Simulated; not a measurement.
## CsCaF3 (001), CaF2 faces on Ta(100): work function and capacitance: cost of one run

Plane-wave DFT, PBE-D3(BJ), built-in PAW. The cell holds 18 atoms.

input.yaml

```yaml
crystal:
  lattice:
    - [4.52, 0.0, 0.0]
    - [0.0, 4.52, 0.0]
    - [0.0, 0.0, 31.7115327284]
  atoms:
    - { symbol: Ta, position: [0.0, 0.0, 0.28380842] }
    - { symbol: Ta, position: [0.5, 0.5, 0.28380842] }
    - { symbol: Ta, position: [0.0, 0.5, 0.3374800037] }
[... 9 atom lines left out ...]
    - { symbol: F, position: [0.5, 0.5, 0.5736566846] }
    - { symbol: Cs, position: [0.0, 0.5, 0.6449241323] }
    - { symbol: F, position: [0.5, 0.0, 0.6449241323] }
    - { symbol: Ca, position: [0.5, 0.0, 0.71619158] }
    - { symbol: F, position: [0.0, 0.0, 0.71619158] }
    - { symbol: F, position: [0.5, 0.5, 0.71619158] }
kpoints:
  mp_grid: { grid: [8, 8, 1] }
hamiltonian:
  xc: pbe
  dispersion: d3bj
scf:
  occupations: { method: fermi_dirac, width: 0.1 }
  convergence: { dr2_threshold: 1.0e-09 }
efield:
  axis: 3
  dipole_correction: true
  ramp_position: 0.97
  ramp_width: 0.06
relax:
  f_tol: 0.01
  max_steps: 90
  constraints: [{ sites: [0, 1, 2, 3] }]
output:
  write_potential: true
  write_density: true
  volumetric_format: npy
```

On the command line:

```sh
$ dft run input.yaml --threads 4 --pin off --max-ram 12288MiB --backend cpu --events-out ev --progress --plain --runs-dir out
```

The cutoff in use is 420 eV. For reference, a run of the same kind (23 atoms, 15 k-points, 141 bands and 14,529 plane waves; 86 SCF cycles) took 9.3 min and 3.2 GiB on the same hardware.

What time and memory should one allow on 4 threads of Arm Neoverse V1, shared host?

A cutoff of 420 eV is a sphere of radius 10.5 Å⁻¹, so a cell of 648 Å³ holds about V·G³/6π² = 12,662 plane waves. At two electrons a band, the 194 electrons need 97 bands, and 20 more are carried. Symmetry cuts the 8×8×1 mesh from 64 to 15 points. The run has 15 k-points, 117 bands and 12,713 plane waves. Taking the work of a cycle as k-points × spins × bands × plane waves, that is 0.73 times the reference, or 6.8 min at the reference's 86 cycles. The run needed 82 SCF cycles over 6 ionic steps, which makes it about 6.4 min. One copy of the wavefunctions takes 0.33 GiB at 16 bytes a coefficient, against 0.46 GiB in the reference; grids, projectors and work arrays come on top. Measured: about 5.4 min, with a peak of 2.2 GiB. The estimate holds within 25 %.

[Logs are printed without paths, hosts, clocks, repeated set-up lines and the standing remarks that a program may print on its own settings, such as how far it seeks lower states.]

[Hosts, paths, dates, database ids (printed as entryN), source tags and the programs' standing remarks are cut or masked in the printed files.]

[Maps of the electrostatic potential energy from the program leave out the sawtooth potential of an applied field or a dipole correction, so their vacuum need not be flat; planar profiles and work functions include it.]
